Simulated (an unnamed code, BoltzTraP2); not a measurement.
## Carriers in NaLaS2 (invented, CuAu-ordered zincblende type): cost of one run

unnamed code; DFT PBEsol, scalar-relativistic, plane waves, PAW. The cell holds 4 atoms.

input.yaml

```yaml
crystal:
  lattice:
    - [4.5254619738, 0.0, 0.0]
    - [0.0, 4.5254619738, 0.0]
    - [0.0, 0.0, 6.324079627]
  atoms:
    - { symbol: Na, position: [0.0, 0.0, 0.0] }
    - { symbol: La, position: [0.5, 0.5, 0.5] }
    - { symbol: S, position: [0.0, 0.5, 0.2579067415] }
    - { symbol: S, position: [0.5, 0.0, 0.7420932585] }
kpoints:
  mp_grid: { grid: [6, 6, 4] }
hamiltonian:
  xc: pbesol
scf:
  occupations: { method: gaussian, width: 0.02 }
output:
  forces: true
  stress: true
  eigenvalues: true
  write_density: true
  write_potential: true
  elf: true
  volumetric_format: npy
relax:
  adjacent_minimum: "off"
  f_tol: 0.005
  max_steps: 80
  cell: { stress_tol: 0.05 }
```

The run is started by

```console
$ dft run input.yaml --threads 2 --pin off --max-ram 5120MiB --backend cpu --events-out ev --progress --plain --runs-dir out
```

The cutoff in use is 420 eV. For reference, a run of the same kind (4 atoms, 50 k-points, 20 bands and 1,945 plane waves; 13 SCF cycles) took 10 s and 0.4 GiB on the same hardware.

Q: Estimate wall time and peak memory on 2 threads of Arm Neoverse V2, shared host.

At two electrons a band, the 32 electrons need 16 bands, and 4 more are carried. Symmetry cuts the 6×6×4 mesh from 144 to 30 points. The run has 30 k-points, 20 bands and 1,945 plane waves. Taking the work of a cycle as k-points × spins × bands × plane waves, that is 0.6 times the reference, or 6.1 s at the reference's 13 cycles. The run needed 111 SCF cycles over 19 ionic steps, which makes it about 52 s. One copy of the wavefunctions takes 0.017 GiB at 16 bytes a coefficient, against 0.029 GiB in the reference; grids, projectors and work arrays come on top. Measured: about 77 s, with a peak of 0.4 GiB. The run took longer than this simple count says.

[Launcher and loader lines and one remark on files are left out of these logs.]

[Logs are printed without paths, hosts, clocks, repeated set-up lines and the standing remarks that a program may print on its own settings, such as how far it seeks lower states.]

[Hosts, paths, dates, database ids (printed as entryN), source tags and the programs' standing remarks are cut or masked in the printed files.]
